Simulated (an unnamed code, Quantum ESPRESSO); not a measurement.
**AlAs (001), zinc blende: a film clamped to its substrate**

A thin film takes the in-plane lattice of its substrate and is free along the normal. How do the free axis and the stress follow the misfit? The strained cell has c along the film normal; unstrained it is a = 3.9852 Å, b = 3.9852 Å, c = 5.6360 Å, α = 90.00°, β = 90.00°, γ = 90.00°, with 4 atoms.

Calculated with Quantum ESPRESSO 7.5, LDA, GBRV 1.5 ultrasoft potentials, cutoff 680 eV, Fermi–Dirac smearing 0.02 eV, k-mesh 7×7×5, no spin polarisation, no spin-orbit coupling.

Relaxed positions at 0 %:

```
atom       x       y       z
  As  0.5000  0.0000  0.7500
  As  0.0000  0.5000  0.2500
  Al  0.0000  0.0000  0.0000
  Al  0.5000  0.5000  0.5000
```

| ε∥ (%) | a (Å) | c (Å) | ε⊥ (%) | σ (GPa, tension positive) |
| --- | --- | --- | --- | --- |
| −3 | 3.8657 | 5.7995 | 2.902 | −3.77 |
| −1 | 3.9454 | 5.6900 | 0.959 | −1.21 |
| 0 | 3.9852 | 5.6347 | −0.023 | −0.03 |
| 1 | 4.0251 | 5.5764 | −1.056 | 1.05 |
| 2 | 4.0649 | 5.5171 | −2.110 | 2.06 |
| 3 | 4.1048 | 5.4561 | −3.192 | 3.01 |

**Question.** Fit both responses and give the free strain and the stress at −2 %, a row left out above.

Least squares with y = y0 + y1 ε + y2 ε² (ε in %) gives ε⊥ = −0.031 + (−1.0147) ε + (−0.0127) ε² and σ = −0.04 + (1.129) ε + (−0.038) ε² GPa. The linear terms put the ratio of free to applied strain at −1.015 and the biaxial modulus at 113 GPa.

At −2 % the free strain comes out as 1.948 %. The run itself gives 1.944 %, so the estimate misses by 0.004 %; the fitted rows themselves lie up to 0.012 % off the law.

The stress comes out as −2.45 GPa. The run itself gives −2.45 GPa, so the estimate misses by 0.00 GPa, a rounding's worth.

For a cubic crystal strained in (001), ε⊥/ε∥ = −R with R = 2C12/C11, the modulus is C11 + C12 − 2C12²/C11 = C11(1 + R/2 − R²/2), so C11 = 114 GPa and C12 = 58 GPa.

The negative ε² term means that the crystal stiffens in compression and softens in tension.

The same fit over all rows at other levels or in other programs gives the strain ratio = −1.008 with PBEsol (Quantum ESPRESSO, GBRV), −1.006 with PBEsol (Quantum ESPRESSO, PseudoDojo) and −1.010 with PBEsol (unnamed code).

Wall times in the study that this comes from, which may hold more runs than are used here (AlAs), on shared hosts:

| program | run | level | atoms | k-mesh | cutoff | hardware | runs | wall time |
| --- | --- | --- | --- | --- | --- | --- | --- | --- |
| unnamed code | cell relaxation | PBEsol | 2 | 9×9×9 | 600 eV | 8 threads of Arm Neoverse V1 | 1 | 2.7 s |
| unnamed code | cell relaxation and bands | PBEsol | 4 | 7×7×5 | 600 eV | 8 threads of Arm Neoverse V1 | 7 | 7.3 to 8.7 s each |

[Logs are printed without paths, hosts, clocks, repeated set-up lines and the standing remarks that a program may print on its own settings, such as how far it seeks lower states.]
